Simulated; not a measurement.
# Current against voltage: C4, between Cu atomic chains, part 2 of 3

Is the junction ohmic, and where does the voltage drop?

DFT PBE, plane waves, PAW; relaxation of a junction, electrodes held but for their tips (the session's first sound run).

So far. Step 2 (Relaxation of the scattering region): The largest force component on a free atom ends at 0.052 eV/Å, under the limit of 0.07. The apex atoms end 7.47 Å apart, and their nearest bridge atoms lie at 1.81 Å (Cu–C) and 1.81 Å (Cu–C).

### 3. Current against voltage

This step: DFT PBE, plane waves, PAW; current against voltage, self-consistent under bias.

Vacuum beyond both ends lets the two leads hold different Fermi levels, and the density is solved anew at each bias. Each lead has 18 atoms, since a wire screens slowly.

Contents of input.yaml:

```yaml
crystal:
  lattice:
    - [6.0, 0.0, 0.0]
    - [0.0, 6.0, 0.0]
    - [0.0, 0.0, 99.982]
  atoms:
    - { symbol: Cu, position: [0.5, 0.5, 2.0e-10] }
    - { symbol: Cu, position: [0.5, 0.5, 0.0230041407] }
    - { symbol: Cu, position: [0.5, 0.5, 0.0460082812] }
    - { symbol: Cu, position: [0.5, 0.5, 0.0690124222] }
    - { symbol: Cu, position: [0.5, 0.5, 0.0920165632] }
    - { symbol: Cu, position: [0.5, 0.5, 0.1150207037] }
    - { symbol: Cu, position: [0.5, 0.5, 0.1380248442] }
    - { symbol: Cu, position: [0.5, 0.5, 0.1610289852] }
    - { symbol: Cu, position: [0.5, 0.5, 0.1840331257] }
    - { symbol: Cu, position: [0.5, 0.5, 0.2070372667] }
    - { symbol: Cu, position: [0.5, 0.5, 0.2300414072] }
    - { symbol: Cu, position: [0.5, 0.5, 0.2530455482] }
    - { symbol: Cu, position: [0.5, 0.5, 0.2760496887] }
    - { symbol: Cu, position: [0.5, 0.5, 0.2990538297] }
    - { symbol: Cu, position: [0.5, 0.5, 0.3220579702] }
    - { symbol: Cu, position: [0.5, 0.5, 0.3450621112] }
    - { symbol: Cu, position: [0.5, 0.5, 0.3687706348] }
    - { symbol: Cu, position: [0.5, 0.5, 0.3926329954] }
    - { symbol: C, position: [0.5, 0.5, 0.4107313393] }
    - { symbol: C, position: [0.5, 0.5, 0.4233088481] }
    - { symbol: C, position: [0.5, 0.5, 0.4366659474] }
    - { symbol: C, position: [0.5, 0.5, 0.4492434561] }
    - { symbol: Cu, position: [0.5, 0.5, 0.4673418001] }
    - { symbol: Cu, position: [0.5, 0.5, 0.4912041606] }
    - { symbol: Cu, position: [0.5, 0.5, 0.5149126842] }
    - { symbol: Cu, position: [0.5, 0.5, 0.5379168252] }
    - { symbol: Cu, position: [0.5, 0.5, 0.5609209657] }
    - { symbol: Cu, position: [0.5, 0.5, 0.5839251067] }
    - { symbol: Cu, position: [0.5, 0.5, 0.6069292472] }
    - { symbol: Cu, position: [0.5, 0.5, 0.6299333882] }
    - { symbol: Cu, position: [0.5, 0.5, 0.6529375287] }
    - { symbol: Cu, position: [0.5, 0.5, 0.6759416697] }
    - { symbol: Cu, position: [0.5, 0.5, 0.6989458102] }
    - { symbol: Cu, position: [0.5, 0.5, 0.7219499512] }
    - { symbol: Cu, position: [0.5, 0.5, 0.7449540917] }
    - { symbol: Cu, position: [0.5, 0.5, 0.7679582322] }
    - { symbol: Cu, position: [0.5, 0.5, 0.7909623732] }
    - { symbol: Cu, position: [0.5, 0.5, 0.8139665142] }
    - { symbol: Cu, position: [0.5, 0.5, 0.8369706547] }
    - { symbol: Cu, position: [0.5, 0.5, 0.8599747952] }
kpoints:
  mp_grid: { grid: [1, 1, 1] }
scf:
  occupations: { method: fermi_dirac, width: 0.1 }
hamiltonian:
  xc: pbe
output:
  current_voltage:
    leads: [[11, 12], [27, 28]]
    bias: [0.3, 0.6, 1.0, 1.5]
    electrode_ends: [17, 22]
    kmesh: [1, 1]
  write_potential: true
  write_density: true
  volumetric_format: npy
basis:
  ecutwfc: "340 eV"
```

Run with:

```bash
dft run input.yaml --threads 8 --pin off --max-ram 16384MiB --backend cpu --events-out ev --progress --plain --runs-dir out
```

Numbers of over 12 decimals in the logs are rounded to 6 here.

Log:

```text
[...]
Crystal: 40 atoms, lattice volume = 3599.352 Å³
Basis set: ecut = 340 eV, 51025 PW (Γ)
Bands: 420, of which v1, the nominal top of the filled ones, is band 350 counted from 1 (349 counted from 0)
Symmetry: 16 space group operations
[...]
k-points: 1
[...]
SCF iter   1: F=—  HF=-239436.433549 eV  |F-HF|=—  |Δ(HF+E_count)|=         —  Δρ=9.80e-3  dr2=4.47e1  ethr=1.77e-3  ⟨swp⟩=7.0  Hψ=1766  notcnv=0  defer=19
[...]
SCF iter  21: F=-239435.502613 eV  HF=-239435.502613 eV  |F-HF|=7.36e-8  |Δ(HF+E_count)|=   1.17e-7  Δρ=6.90e-7  dr2=2.47e-8  ethr=1.43e-11  ⟨swp⟩=14.0  Hψ=1755  notcnv=0
[...]
SCF 1 converged in 21 iterations: F = -239435.502613 eV  dr2 = 2.47e-8
[...]
bias +0 V, iteration  1: dr2 4.17e2 eV, mean Fermi level -2.2921 eV
bias +0 V, iteration  2: dr2 1.14e2 eV, mean Fermi level -2.6407 eV
bias +0 V, iteration  3: dr2 3.97e2 eV, mean Fermi level -2.3709 eV
bias +0 V, iteration  4: dr2 1.33e2 eV, mean Fermi level -2.5745 eV
bias +0 V, iteration  5: dr2 7.60e1 eV, mean Fermi level -2.5660 eV
bias +0 V, iteration  6: dr2 8.41e1 eV, mean Fermi level -2.5221 eV
bias +0 V, iteration  7: dr2 2.09e1 eV, mean Fermi level -2.5533 eV
bias +0 V, iteration  8: dr2 7.72e0 eV, mean Fermi level -2.5597 eV
bias +0 V, iteration  9: dr2 5.20e0 eV, mean Fermi level -2.5528 eV
bias +0 V, iteration 10: dr2 2.41e1 eV, mean Fermi level -2.5243 eV
bias +0 V, iteration 11: dr2 1.81e0 eV, mean Fermi level -2.5304 eV
bias +0 V, iteration 12: dr2 7.72e-1 eV, mean Fermi level -2.5182 eV
bias +0 V, iteration 13: dr2 7.03e-1 eV, mean Fermi level -2.5227 eV
bias +0 V, iteration 14: dr2 2.16e-1 eV, mean Fermi level -2.5130 eV
bias +0 V, iteration 15: dr2 2.04e-1 eV, mean Fermi level -2.5168 eV
bias +0 V, iteration 16: dr2 7.19e-2 eV, mean Fermi level -2.5139 eV
bias +0 V, iteration 17: dr2 4.14e-2 eV, mean Fermi level -2.5131 eV
bias +0 V, iteration 18: dr2 7.43e-2 eV, mean Fermi level -2.5128 eV
bias +0 V, iteration 19: dr2 3.38e-2 eV, mean Fermi level -2.5112 eV
bias +0 V, iteration 20: dr2 2.47e-2 eV, mean Fermi level -2.5103 eV
bias +0 V, iteration 21: dr2 1.26e-2 eV, mean Fermi level -2.5102 eV
bias +0 V, iteration 22: dr2 5.19e-3 eV, mean Fermi level -2.5112 eV
bias +0 V, iteration 23: dr2 1.23e-2 eV, mean Fermi level -2.5113 eV
bias +0 V, iteration 24: dr2 3.74e-3 eV, mean Fermi level -2.5117 eV
bias +0 V, iteration 25: dr2 1.67e-3 eV, mean Fermi level -2.5122 eV
bias +0 V, iteration 26: dr2 1.56e-3 eV, mean Fermi level -2.5124 eV
bias +0 V, iteration 27: dr2 1.54e-3 eV, mean Fermi level -2.5125 eV
bias +0 V, iteration 28: dr2 1.48e-3 eV, mean Fermi level -2.5128 eV
bias +0 V, iteration 29: dr2 8.45e-4 eV, mean Fermi level -2.5125 eV
bias +0 V, iteration 30: dr2 6.83e-4 eV, mean Fermi level -2.5123 eV
bias +0 V, iteration 31: dr2 7.87e-4 eV, mean Fermi level -2.5121 eV
bias +0 V, iteration 32: dr2 5.52e-4 eV, mean Fermi level -2.5122 eV
bias +0 V, iteration 33: dr2 1.26e-3 eV, mean Fermi level -2.5122 eV
bias +0 V, iteration 34: dr2 3.39e-4 eV, mean Fermi level -2.5124 eV
bias +0 V, iteration 35: dr2 4.04e-4 eV, mean Fermi level -2.5123 eV
bias +0 V, iteration 36: dr2 2.01e-4 eV, mean Fermi level -2.5124 eV
bias +0 V, iteration 37: dr2 1.19e-4 eV, mean Fermi level -2.5124 eV
bias +0 V, iteration 38: dr2 1.04e-4 eV, mean Fermi level -2.5123 eV
bias +0 V, iteration 39: dr2 8.55e-5 eV, mean Fermi level -2.5122 eV
bias +0 V, iteration 40: dr2 5.06e-5 eV, mean Fermi level -2.5123 eV
[...]
bias +1.5 V, iteration 88: dr2 2.12e-7 eV, mean Fermi level -2.5706 eV
bias +1.5 V, iteration 89: dr2 2.49e-7 eV, mean Fermi level -2.5706 eV
bias +1.5 V, iteration 90: dr2 1.95e-7 eV, mean Fermi level -2.5706 eV
bias +1.5 V, iteration 91: dr2 2.26e-7 eV, mean Fermi level -2.5706 eV
bias +1.5 V, iteration 92: dr2 8.02e-7 eV, mean Fermi level -2.5706 eV
bias +1.5 V, iteration 93: dr2 5.09e-7 eV, mean Fermi level -2.5706 eV
bias +1.5 V, iteration 94: dr2 2.42e-7 eV, mean Fermi level -2.5706 eV
bias +1.5 V, iteration 95: dr2 2.82e-7 eV, mean Fermi level -2.5706 eV
bias +1.5 V, iteration 96: dr2 1.62e-7 eV, mean Fermi level -2.5706 eV
bias +1.5 V, iteration 97: dr2 2.37e-7 eV, mean Fermi level -2.5706 eV
bias +1.5 V, iteration 98: dr2 1.51e-7 eV, mean Fermi level -2.5706 eV
bias +1.5 V, iteration 99: dr2 6.02e-8 eV, mean Fermi level -2.5706 eV
transmission: 6 of 58 steps passed
transmission: 17 of 58 steps passed
[...]
transmission: 61 of 61 steps passed
WARN: The output density's exchange-correlation potential varies sharply where the density is thin. Do not read a vacuum level from v_tot or v_xc, or from such a field of the output density. On a cell that repeats whose density bears no net charge and no dipole along the vacuum's axis use v_es (v_loc + v_h of the components); under efield.dipole_correction with no amplitude use v_es + v_field, which holds any externa [...]
SCF converged after 21 iterations
Free energy (F): -239435.502613 eV
[...]
Internal energy: -239433.665576 eV  (E = F + TS)
E sigma→0 (E₀):  -239434.584094 eV
Entropy (-TS):   -1.837037 eV (-45.926 meV/atom)
Fermi energy:    -2.631082 eV
[...]
--- Band table (eV) ---
  k-point 0: bands = [... 346 lower, -2.8336, -2.8310, -2.8310, -2.7301, -2.7301, -2.6505, -2.6465, -2.2992, ... 66 higher]
--- Current–voltage curve ---
  leads      : [11, 12] from 0.00 to 34.50 and [27, 28] from 51.48 to 85.98 Å, reservoirs outside 21.95 and 64.03
  electrodes : end at 39.26 and 46.73 Å
  density    : 469 bands, filled at a thermal energy of 2.585e-2 eV; current at 300 K
  bias (V)   current (A)   every other point   every other energy   edges, levels   drop (V)   electrons moved   misfit (meV)   iterations
        +0      0.0000e0                   -             0.0000e0        0.0000e0     +0.000            0.00e0          129.9   63
      +0.3     2.0093e-7                   -            2.0071e-7      7.8106e-10     +0.283           3.49e-3          137.4   78
[...]
+1     4.7700e-7                   -            4.7736e-7      8.9929e-10     +0.985           1.59e-2          142.6   61
[...]
At 0 V the conductance is 2.4664e-5 S, 6.8511e13 S/m².
```

It took 44 min on 8 threads of Intel Xeon at 2.70GHz, shared host; peak memory 5.9 GiB; 4.6 h of CPU time.

This step gave:

```yaml
conductance_at_zero_bias: 0.3183 G₀
current_at_the_highest_bias: 0.6167 μA
largest_misfit_of_the_leads: 142.6 meV
```

Cell area 36.000 Å^2. Table of current through one cell by bias:

```
bias (V)  current through one cell (μA)
   0.000                              0
   0.300                          0.201
   0.600                          0.260
   1.000                          0.477
   1.500                          0.617
```

Bias 0 V. Table of transmission and channels at 0 V by energy, zero at the mean Fermi level:

```
energy (eV)  transmission  channels, lower lead  channels, upper lead
     -0.259         0.196                     4                     4
     -0.233         0.230                     4                     4
     -0.207         0.280                     4                     4
     -0.181         0.335                     4                     4
     -0.155         0.374                     4                     4
     -0.129         0.369                     4                     4
     -0.103         0.329                     4                     4
     -0.078         0.305                     4                     4
     -0.052         0.427                     4                     4
     -0.026          1.90                     4                     4
      0.000        0.0412                     3                     3
      0.026       0.00420                     3                     3
      0.052       0.00191                     1                     1
      0.078       0.00175                     1                     1
      0.103       0.00160                     1                     1
      0.129       0.00147                     1                     1
      0.155       0.00135                     1                     1
      0.181       0.00125                     1                     1
      0.207       0.00117                     1                     1
      0.233       0.00109                     1                     1
      0.259       0.00102                     1                     1
```

Bias 0.6 V. Transmission and channels at 0.6 V against energy, zero at the mean Fermi level:

```
energy (eV)  transmission  channels, lower lead  channels, upper lead
     -0.569         0.283                     4                     4
     -0.517         0.343                     4                     4
     -0.465         0.373                     4                     4
     -0.414         0.341                     6                     4
     -0.362         0.152                     6                     4
     -0.310        0.0400                     6                     3
     -0.233       0.00362                     6                     1
     -0.181       0.00340                     6                     1
     -0.129       0.00312                     6                     1
     -0.078       0.00277                     5                     1
     -0.026       0.00249                     4                     1
      0.000       0.00239                     4                     1
      0.026       0.00230                     4                     1
      0.078       0.00216                     4                     1
      0.129       0.00203                     4                     1
      0.181       0.00185                     4                     1
      0.233       0.00165                     4                     1
      0.310       0.00138                     3                     1
      0.362       0.00123                     1                     1
      0.414       0.00110                     1                     1
      0.465        1.0e-3                     1                     1
      0.517        9.2e-4                     1                     1
      0.569        8.5e-4                     1                     1
```

Bias 1.5 V. Table of transmission and channels at 1.5 V by energy, zero at the mean Fermi level:

```
energy (eV)  transmission  channels, lower lead  channels, upper lead
     -1.034       0.00341                     1                     4
     -0.957       0.00808                     1                     4
     -0.879        0.0124                     1                     4
     -0.853         0.767                     3                     4
     -0.827         0.322                     3                     4
     -0.750        0.0386                     3                     3
     -0.672       0.00605                     3                     1
     -0.595       0.00467                     3                     1
     -0.543       0.00425                     3                     1
     -0.465       0.00396                     3                     1
     -0.388       0.00393                     3                     1
     -0.310       0.00422                     3                     1
     -0.259       0.00540                     4                     1
     -0.181       0.00578                     4                     1
     -0.103       0.00689                     4                     1
     -0.026       0.00569                     4                     1
      0.000       0.00468                     5                     1
      0.026       0.00383                     6                     1
      0.103       0.00248                     6                     1
      0.181       0.00212                     6                     1
      0.259       0.00224                     6                     1
      0.310       0.00239                     6                     1
      0.388       0.00231                     4                     1
      0.465       0.00211                     4                     1
      0.543       0.00199                     4                     1
      0.595       0.00191                     4                     1
      0.672       0.00168                     4                     1
      0.750       0.00140                     3                     1
      0.827       0.00117                     1                     1
      0.879       0.00105                     1                     1
      0.957        9.1e-4                     1                     1
      1.034        8.0e-4                     1                     1
```

Table of Hartree potential energy less that at 0 V, planar mean by z:

```
z (Å)  0.3 V (eV)  0.6 V (eV)  1 V (eV)  1.5 V (eV)
   -5      0.0364      0.0687     0.118       0.183
    0       0.135       0.264     0.440       0.663
    5       0.141       0.276     0.459       0.690
   10       0.141       0.276     0.459       0.691
   15       0.141       0.275     0.458       0.690
   20       0.135       0.271     0.453       0.686
   25       0.133       0.270     0.453       0.687
   30       0.130       0.271     0.456       0.688
   35       0.131       0.274     0.463       0.697
   40       0.139       0.309     0.521       0.796
   45      0.0791       0.189     0.299       0.418
   50      -0.126      -0.273    -0.475      -0.731
   55      -0.144      -0.305    -0.516      -0.782
   60      -0.157      -0.320    -0.533      -0.799
   65      -0.163      -0.328    -0.543      -0.809
   70      -0.158      -0.322    -0.537      -0.803
   75      -0.159      -0.323    -0.539      -0.809
   80      -0.159      -0.322    -0.536      -0.804
   85      -0.155      -0.313    -0.519      -0.784
   90     -0.0828      -0.169    -0.277      -0.413
```

The electron density less that at 0 V, planar mean (0.3 V) oscillates, so the rows of the table below give means over windows of 5 Å about each position, cut where the curve ends. Its first 14 maxima inside the range that stand out by 2 % of the span (Å: e/Å³): -0.8: 7.4e-5, 20.8: 7.2e-5, 21.4: 3.7e-5, 22.9: 1.2e-5, 24.5: 4.8e-5, 25.4: 6.8e-5, 27.5: 3.0e-5, 28.8: 4.6e-5, 29.9: 9.8e-5, 30.9: 9.0e-6, 32.2: 5.5e-5, 33.6: 5.2e-5, 34.6: 5.2e-5, 35.8: 7.9e-6. Its first 14 minima: 20.2: -2.4e-5, 21.1: -1.9e-5, 22.6: -1.1e-4, 23.5: -7.4e-5, 24.8: -1.2e-7, 27.2: -8.1e-5, 27.8: -3.8e-5, 29.4: -2.3e-5, 30.2: -5.6e-5, 31.8: -1.1e-4, 32.5: -7.5e-5, 34.2: -2.5e-5, 34.9: -7.8e-5, 36.5: -3.7e-5.

Table of electron density less that at 0 V, planar mean by z; means over each step:

```
z (Å)  0.3 V (e/Å³)  0.6 V (e/Å³)  1 V (e/Å³)  1.5 V (e/Å³)
   -5        8.7e-7        2.0e-6      4.1e-6        7.6e-6
    0        2.4e-5        4.7e-5      7.7e-5        1.2e-4
    5        2.2e-6        4.1e-6      6.8e-6        1.0e-5
   10        2.6e-8        7.2e-9      2.6e-7        1.3e-7
   15        2.1e-6        1.4e-6      7.6e-7        2.0e-7
   20        1.9e-6       -8.0e-7     -1.4e-6       -1.8e-6
   25       -3.5e-6        1.6e-6      2.1e-6        3.7e-6
   30        2.3e-7        6.0e-7      2.1e-6        3.1e-6
   35        2.3e-6       -5.6e-6     -1.3e-5       -2.4e-5
   40        1.7e-5        4.1e-5      8.0e-5        1.4e-4
   45        9.9e-5        2.0e-4      2.7e-4        3.1e-4
   50       -1.1e-4       -2.3e-4     -3.4e-4       -4.2e-4
   55       -1.2e-5       -2.1e-5     -3.0e-5       -3.9e-5
   60       -6.0e-6       -9.4e-6     -1.4e-5       -1.8e-5
   65        7.9e-6        1.2e-5      1.4e-5        1.5e-5
   70        8.3e-7        1.6e-6      3.0e-6        4.0e-6
   75       -4.0e-8       -3.9e-7     -1.1e-6       -1.5e-6
   80       -9.3e-7       -2.7e-6     -5.4e-6       -5.4e-6
   85       -1.8e-5       -3.6e-5     -6.1e-5       -9.6e-5
   90       -6.8e-6       -1.3e-5     -2.1e-5       -2.9e-5
```

By hand: at 1.5 V the window reaches from -0.75 to 0.75 eV, and the mean transmission a spin over it is 0.00433. With sharp Fermi edges I = G0 × V × T̄ = 77.48 μS × 1.5 V × 0.00433 = 0.503 μA, against 0.617 μA from the program at 300 K. The two differ where T is steep or peaked near the window's edges, through thermal tails or peaks between the kept energies.

The zero-bias conductance is 0.318 G₀; current over voltage goes 0.00864 at +0.3 V, 0.00560 at +0.6 V, 0.00616 at +1 V and 0.00531 at +1.5 V in the same unit. The leads' misfit reaches 143 meV.

(Continued in part 3 of 3.)

[Logs are printed without paths, hosts, clocks, repeated set-up lines and the standing remarks that a program may print on its own settings, such as how far it seeks lower states.]

[Hosts, paths, dates, database ids (printed as entryN), source tags and the programs' standing remarks are cut or masked in the printed files.]
